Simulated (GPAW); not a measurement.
# 2H-VSe2 monolayer in an electric field

How does 2H-VSe2 monolayer screen a perpendicular field?

Calculated with GPAW 26.7.0; GPAW, PAW setups; layer in a repeated cell with vacuum, relaxation of atoms and in-plane cell, in the first sound run; inputs show where later runs differ.

Most raw output is cut from this account.

### Step 1. Set-up

The cell holds 3 atoms: 2 Se and 1 V. Cell: a = 3.330 Å, b = 3.330 Å, c = 19.492 Å, α = 90.0°, β = 90.0°, γ = 120.0°. Vacuum lies along c.

### Step 2. Relaxation

The atoms are relaxed first, since the surface dipole, and with it the work function, follows the positions of the outer layers.

Contents of run.py:

```python
import json
import numpy as np
from ase import Atoms
from ase.filters import FrechetCellFilter
from ase.optimize import BFGS
from gpaw import GPAW, PW

slab = Atoms(
    ['Se', 'V', 'Se'],
    positions=[
        [-0.00000, 1.92258, 8.00000],
        [0.00000, 0.00000, 9.74588],
        [-0.00000, 1.92258, 11.49177]],
    cell=[[3.33, 0.0, 0.0], [-1.665, 2.88386, 0.0], [0.0, 0.0, 19.4918]],
    pbc=[True, True, True],
    magmoms=[0.0, 1.0, 0.0])

slab.calc = GPAW(mode=PW(600), xc='PBE', kpts={'size': (12, 12, 1), 'gamma': True},
                 occupations={'name': 'fermi-dirac', 'width': 0.05}, nbands='160%',
                 convergence={'density': 1e-05}, maxiter=200,
                 symmetry={'tolerance': 1e-3}, txt='slab.txt')
result = {}
# The in-plane cell is free; stress needs a cell that repeats along all three vectors
path = []
opt = BFGS(FrechetCellFilter(slab, mask=[1, 1, 0, 0, 0, 1]), maxstep=0.2)
opt.attach(lambda: path.append((slab.get_potential_energy(), slab.positions.tolist(), slab.get_forces().tolist())))
result['relaxed'] = bool(opt.run(fmax=0.02, steps=45))
result['path'] = path
result['cell'] = slab.cell.tolist()
print('in-plane lattice', slab.cell.cellpar().round(4)[[0, 1, 5]])
energy = slab.get_potential_energy()
fermi = slab.calc.get_fermi_level()
v = slab.calc.get_electrostatic_potential().mean((0, 1)) - fermi
n = slab.calc.get_pseudo_density().mean((0, 1))
L = slab.cell[2, 2]
z = np.arange(len(v)) * L / len(v)
low, high = slab.positions[:, 2].min(), slab.positions[:, 2].max()
below, above = np.interp([low - 5.8, high + 5.8], z, v)
slopes = [np.interp(x, z, np.gradient(v, z)) for x in (low - 5.8, high + 5.8)]
eps = np.array([[slab.calc.get_eigenvalues(k, s) for k in range(len(slab.calc.get_ibz_k_points()))]
                for s in range(slab.calc.get_number_of_spins())]) - fermi
top, bottom = eps[eps < 0].max(), eps[eps > 0].min()
dipole = slab.get_dipole_moment()[2]
print(f'energy {energy:.4f} eV, Fermi level {fermi:.4f} eV, dipole {dipole:.5f} e A')
print(f'potential 5.8 A off the faces, from the Fermi level: lower {below:.4f} eV, upper {above:.4f} eV')
print(f'slope of the potential there: lower {slopes[0]:.5f}, upper {slopes[1]:.5f} eV/A')
print(f'nearest levels on the mesh: {top:.4f} and {bottom:.4f} eV')
print('magnetic moment', round(slab.get_magnetic_moment(), 3))
result.update(energy=energy, fermi=fermi, dipole=dipole, below=below, above=above, slopes=slopes, edges=[top, bottom],
              z=z.tolist(), v=v.tolist(), n=n.tolist(), positions=slab.positions.tolist(),
              forces=slab.get_forces(apply_constraint=False).tolist(), moments=slab.get_magnetic_moments().tolist())
json.dump(result, open('result.json', 'w'))
```

Started as:

```bash
> OMP_NUM_THREADS=1 OPENBLAS_NUM_THREADS=1 python run.py
```

It took 11 min on 1 thread of Arm Neoverse V1, shared host; peak memory 0.47 GiB.

This step gave:

| Quantity | Value |
| --- | --- |
| dipole along the normal | -1.62e-4 e·Å |
| levels nearest the Fermi level on the mesh | -0.1107, 0.1418 eV from the Fermi level |
| site moments | -0.05027, 0.9569, -0.05027 μB |
| sum of the site moments | 0.8564 μB |

Table of electrostatic potential energy of an electron (without an applied field's), less the Fermi level, planar mean by z:

z (Å), electrostatic potential energy of an electron (without an applied field's), less the Fermi level, planar mean (eV) and a bar from the least value:
```
      0.0        5.5 ##############################
      0.5        5.5 ##############################
      1.0        5.5 ##############################
      1.5        5.5 ##############################
      2.0        5.4 ##############################
      2.5        5.4 ##############################
      3.0        5.4 ##############################
      3.5        5.4 ##############################
      4.0        5.4 ##############################
      4.5        5.4 ##############################
      5.0        5.4 ##############################
      5.5        5.4 ##############################
      6.0        5.4 ##############################
      6.5        5.1 #############################
      7.0        3.7 ############################
      7.5       -2.1 ####################
      8.0      -17.5 
      8.5      -11.5 ########
      9.0       -4.1 #################
      9.5      -10.8 #########
     10.0      -10.6 #########
     10.5       -4.1 #################
     11.0      -11.7 #######
     11.5      -17.2 
     12.0       -1.9 ####################
     12.5        3.7 ############################
     13.0        5.1 ##############################
     13.5        5.4 ##############################
     14.0        5.4 ##############################
     14.5        5.4 ##############################
     15.0        5.5 ##############################
     15.5        5.5 ##############################
     16.0        5.5 ##############################
     16.5        5.5 ##############################
     17.0        5.5 ##############################
     17.5        5.5 ##############################
     18.0        5.5 ##############################
     18.5        5.5 ##############################
     19.0        5.5 ##############################
```

Table of pseudo valence density, planar mean by z:

| z (Å) | pseudo valence density, planar mean (e/Å³) |
| --- | --- |
| 4.5 | 5.4e-5 |
| 5.0 | 2.3e-4 |
| 5.5 | 9.9e-4 |
| 6.0 | 0.00442 |
| 6.5 | 0.0200 |
| 7.0 | 0.0867 |
| 7.5 | 0.287 |
| 8.0 | 0.258 |
| 8.5 | 0.424 |
| 9.0 | 0.391 |
| 9.5 | 1.12 |
| 10.0 | 1.10 |
| 10.5 | 0.391 |
| 11.0 | 0.419 |
| 11.5 | 0.263 |
| 12.0 | 0.283 |
| 12.5 | 0.0844 |
| 13.0 | 0.0195 |
| 13.5 | 0.00431 |
| 14.0 | 9.7e-4 |
| 14.5 | 2.2e-4 |
| 15.0 | 5.2e-5 |

Site moment by atom:

```csv
atom,site moment (μB)
Se1,-0.050
V2,0.957
Se3,-0.050
```

The relaxation lowered the energy of the cell by 0.243 eV (energies extrapolated to zero smearing; the optimiser's log prints free energies). The largest force left on a free atom is 0.0017 eV/Å.

### Step 3. The slab's potential

With the geometry fixed, the planar mean of the potential gives the vacuum level on each side.

This step: GPAW, PAW setups; slab in vacuum (GPAW 26.7.0).

The cell differs from the one that the last finished run ended in (c 19.492 → 19.203 Å).

Changes to run.py since step 2:

```diff
@@ -3,4 +3,2 @@
 from ase import Atoms
-from ase.filters import FrechetCellFilter
-from ase.optimize import BFGS
 from gpaw import GPAW, PW
@@ -10,22 +8,15 @@
     positions=[
-        [-0.00000, 1.92258, 8.00000],
-        [0.00000, 0.00000, 9.74588],
-        [-0.00000, 1.92258, 11.49177]],
-    cell=[[3.33, 0.0, 0.0], [-1.665, 2.88386, 0.0], [0.0, 0.0, 19.4918]],
-    pbc=[True, True, True],
+        [-0.00000, 1.93042, 8.00000],
+        [-0.00000, 0.00000, 9.60145],
+        [-0.00000, 1.93042, 11.20290]],
+    cell=[[3.34357, 0.0, 0.0], [-1.67179, 2.89561, 0.0], [0.0, 0.0, 19.2029]],
+    pbc=[True, True, False],
     magmoms=[0.0, 1.0, 0.0])
 
-slab.calc = GPAW(mode=PW(600), xc='PBE', kpts={'size': (12, 12, 1), 'gamma': True},
+slab.calc = GPAW(mode=PW(400), xc='PBE', kpts={'size': (12, 12, 1), 'gamma': True},
                  occupations={'name': 'fermi-dirac', 'width': 0.05}, nbands='160%',
                  convergence={'density': 1e-05}, maxiter=200,
+                 poissonsolver={'dipolelayer': 'xy'},
                  symmetry={'tolerance': 1e-3}, txt='slab.txt')
 result = {}
-# The in-plane cell is free; stress needs a cell that repeats along all three vectors
-path = []
-opt = BFGS(FrechetCellFilter(slab, mask=[1, 1, 0, 0, 0, 1]), maxstep=0.2)
-opt.attach(lambda: path.append((slab.get_potential_energy(), slab.positions.tolist(), slab.get_forces().tolist())))
-result['relaxed'] = bool(opt.run(fmax=0.02, steps=45))
-result['path'] = path
-result['cell'] = slab.cell.tolist()
-print('in-plane lattice', slab.cell.cellpar().round(4)[[0, 1, 5]])
 energy = slab.get_potential_energy()
```

Run time: 57 s. Hardware: 1 thread; peak memory 0.24 GiB.

Numbers from this step:

| Quantity | Value |
| --- | --- |
| dipole along the normal | 1.46e-4 e·Å |
| levels nearest the Fermi level on the mesh | -0.1095, 0.1411 eV from the Fermi level |
| upper work function | 5.451 eV |
| lower work function | 5.451 eV |
| site moments | -0.05016, 0.9556, -0.05016 μB |
| sum of the site moments | 0.8553 μB |

Electrostatic potential energy of an electron (without an applied field's), less the Fermi level, planar mean against z:

```
z (Å)  electrostatic potential energy of an electron (without an applied field's), less the Fermi level, planar mean (eV)
  0.0                                                                                                                5.45
  0.5                                                                                                                5.45
  1.0                                                                                                                5.45
  1.5                                                                                                                5.45
  2.0                                                                                                                5.45
  2.5                                                                                                                5.45
  3.0                                                                                                                5.45
  3.5                                                                                                                5.45
  4.0                                                                                                                5.45
  4.5                                                                                                                5.45
  5.0                                                                                                                5.44
  5.5                                                                                                                5.42
  6.0                                                                                                                5.31
  6.5                                                                                                                4.85
  7.0                                                                                                                2.74
  7.5                                                                                                               -5.69
  8.0                                                                                                               -19.6
  8.5                                                                                                               -7.61
  9.0                                                                                                               -5.13
  9.5                                                                                                               -12.6
 10.0                                                                                                               -8.10
 10.5                                                                                                               -4.57
 11.0                                                                                                               -16.2
 11.5                                                                                                               -12.4
 12.0                                                                                                               0.541
 12.5                                                                                                                4.34
 13.0                                                                                                                5.20
 13.5                                                                                                                5.39
 14.0                                                                                                                5.44
 14.5                                                                                                                5.45
 15.0                                                                                                                5.45
 15.5                                                                                                                5.45
 16.0                                                                                                                5.45
 16.5                                                                                                                5.45
 17.0                                                                                                                5.45
 17.5                                                                                                                5.45
 18.0                                                                                                                5.45
 18.5                                                                                                                5.45
 19.0                                                                                                                5.45
```

The pseudo valence density, planar mean by z:

| z (Å) | pseudo valence density, planar mean (e/Å³) |
| --- | --- |
| 0.00 | 0 |
| 0.43 | 0 |
| 1.07 | 0 |
| 1.49 | 0 |
| 2.13 | 0 |
| 2.56 | 0 |
| 2.99 | 2.3e-6 |
| 3.63 | 5.0e-6 |
| 4.05 | 2.0e-5 |
| 4.69 | 1.4e-4 |
| 5.12 | 4.8e-4 |
| 5.55 | 0.00170 |
| 6.19 | 0.0116 |
| 6.61 | 0.0422 |
| 7.25 | 0.236 |
| 7.68 | 0.364 |
| 8.11 | 0.257 |
| 8.75 | 0.388 |
| 9.17 | 0.667 |
| 9.81 | 1.21 |
| 10.24 | 0.413 |
| 10.88 | 0.419 |
| 11.31 | 0.234 |
| 11.74 | 0.342 |
| 12.38 | 0.0785 |
| 12.80 | 0.0222 |
| 13.44 | 0.00321 |
| 13.87 | 9.0e-4 |
| 14.30 | 2.6e-4 |
| 14.94 | 4.2e-5 |
| 15.36 | 1.3e-5 |
| 16.00 | 0 |
| 16.43 | 0 |
| 16.86 | 0 |
| 17.50 | 0 |
| 17.92 | 0 |
| 18.56 | 0 |
| 18.99 | 0 |

The potential is flat to 2.0e-5 eV/Å where it is read, so the vacuum is wide enough.

### Step 4. In a field

A uniform field along the normal polarises the slab; the atoms stay fixed, so this is the electronic response alone.

Changes to run.py since step 3:

```diff
@@ -4,2 +4,3 @@
 from gpaw import GPAW, PW
+from gpaw.external import ConstantElectricField
 
@@ -19,2 +20,3 @@
                  poissonsolver={'dipolelayer': 'xy'},
+                 external=ConstantElectricField(-0.2, [0, 0, 1]),
                  symmetry={'tolerance': 1e-3}, txt='slab.txt')
```

It took 3.8 min on 1 thread; peak memory 0.41 GiB.

Numbers from this step:

```
dipole along the normal                                         : -0.05898 e·Å
levels nearest the Fermi level on the mesh                      : -0.1095, 0.1407 eV from the Fermi level
site moments                                                    : -0.04981, 0.9556, -0.05046 μB
potential below the slab, the applied field's own ramp left out : 4.903 eV from the Fermi level
potential above the slab, the applied field's own ramp left out : 6.005 eV from the Fermi level
```

Electrostatic potential energy of an electron (without an applied field's), less the Fermi level, planar mean against z:

| z (Å) | electrostatic potential energy of an electron (without an applied field's), less the Fermi level, planar mean (eV) |
| --- | --- |
| 0.0 | 5.45 |
| 0.5 | 4.90 |
| 1.0 | 4.90 |
| 1.5 | 4.90 |
| 2.0 | 4.90 |
| 2.5 | 4.90 |
| 3.0 | 4.90 |
| 3.5 | 4.90 |
| 4.0 | 4.90 |
| 4.5 | 4.90 |
| 5.0 | 4.90 |
| 5.5 | 4.88 |
| 6.0 | 4.78 |
| 6.5 | 4.33 |
| 7.0 | 2.27 |
| 7.5 | -6.09 |
| 8.0 | -19.9 |
| 8.5 | -7.83 |
| 9.0 | -5.24 |
| 9.5 | -12.6 |
| 10.0 | -8.03 |
| 10.5 | -4.40 |
| 11.0 | -16.0 |
| 11.5 | -12.1 |
| 12.0 | 0.990 |
| 12.5 | 4.85 |
| 13.0 | 5.74 |
| 13.5 | 5.94 |
| 14.0 | 5.99 |
| 14.5 | 6.00 |
| 15.0 | 6.00 |
| 15.5 | 6.00 |
| 16.0 | 6.01 |
| 16.5 | 6.01 |
| 17.0 | 6.01 |
| 17.5 | 6.01 |
| 18.0 | 6.01 |
| 18.5 | 6.01 |
| 19.0 | 5.77 |

Site moment by atom:

```csv
atom,site moment (μB)
Se1,-0.050
V2,0.956
Se3,-0.050
```

The dipole is now -0.0590 e Å, against 1.5e-4 in the run without a field.

### Step 5. Field on

Changes to run.py since step 4:

```diff
@@ -20,3 +20,3 @@
                  poissonsolver={'dipolelayer': 'xy'},
-                 external=ConstantElectricField(-0.2, [0, 0, 1]),
+                 external=ConstantElectricField(-0.1, [0, 0, 1]),
                  symmetry={'tolerance': 1e-3}, txt='slab.txt')
```

Wall time 3.8 min (1 thread); peak memory 0.41 GiB.

Numbers from this step:

| Quantity | Value |
| --- | --- |
| dipole along the normal | -0.02948 e·Å |
| levels nearest the Fermi level on the mesh | -0.1095, 0.1408 eV from the Fermi level |
| site moments | -0.04999, 0.9556, -0.05031 μB |
| potential below the slab, the applied field's own ramp left out | 5.177 eV from the Fermi level |
| potential above the slab, the applied field's own ramp left out | 5.728 eV from the Fermi level |

Table of electrostatic potential energy of an electron (without an applied field's), less the Fermi level, planar mean by z:

z (Å), electrostatic potential energy of an electron (without an applied field's), less the Fermi level, planar mean (eV) and a bar from the least value:
```
      0.0        5.5 ##############################
      0.5        5.2 #############################
      1.0        5.2 #############################
      1.5        5.2 #############################
      2.0        5.2 #############################
      2.5        5.2 #############################
      3.0        5.2 #############################
      3.5        5.2 #############################
      4.0        5.2 #############################
      4.5        5.2 #############################
      5.0        5.2 #############################
      5.5        5.1 #############################
      6.0        5.0 #############################
      6.5        4.6 #############################
      7.0        2.5 ##########################
      7.5       -5.9 ################
      8.0      -19.8 
      8.5       -7.7 ##############
      9.0       -5.2 #################
      9.5      -12.6 ########
     10.0       -8.1 ##############
     10.5       -4.5 ##################
     11.0      -16.1 ####
     11.5      -12.2 #########
     12.0        0.8 ########################
     12.5        4.6 #############################
     13.0        5.5 ##############################
     13.5        5.7 ##############################
     14.0        5.7 ##############################
     14.5        5.7 ##############################
     15.0        5.7 ##############################
     15.5        5.7 ##############################
     16.0        5.7 ##############################
     16.5        5.7 ##############################
     17.0        5.7 ##############################
     17.5        5.7 ##############################
     18.0        5.7 ##############################
     18.5        5.7 ##############################
     19.0        5.6 ##############################
```

The dipole is now -0.0295 e Å, against 1.5e-4 in the run without a field.

### Step 6. Field on

Changes to run.py since step 5:

```diff
@@ -20,3 +20,3 @@
                  poissonsolver={'dipolelayer': 'xy'},
-                 external=ConstantElectricField(-0.1, [0, 0, 1]),
+                 external=ConstantElectricField(-0.05, [0, 0, 1]),
                  symmetry={'tolerance': 1e-3}, txt='slab.txt')
```

The job ended after 3.8 min (1 thread; peak memory 0.41 GiB).

(Part 1 of 2 ends here.)

[Logs are printed without paths, hosts, clocks, repeated set-up lines and the standing remarks that a program may print on its own settings, such as how far it seeks lower states.]

[Hosts, paths, dates, database ids (printed as entryN), source tags and the programs' standing remarks are cut or masked in the printed files.]
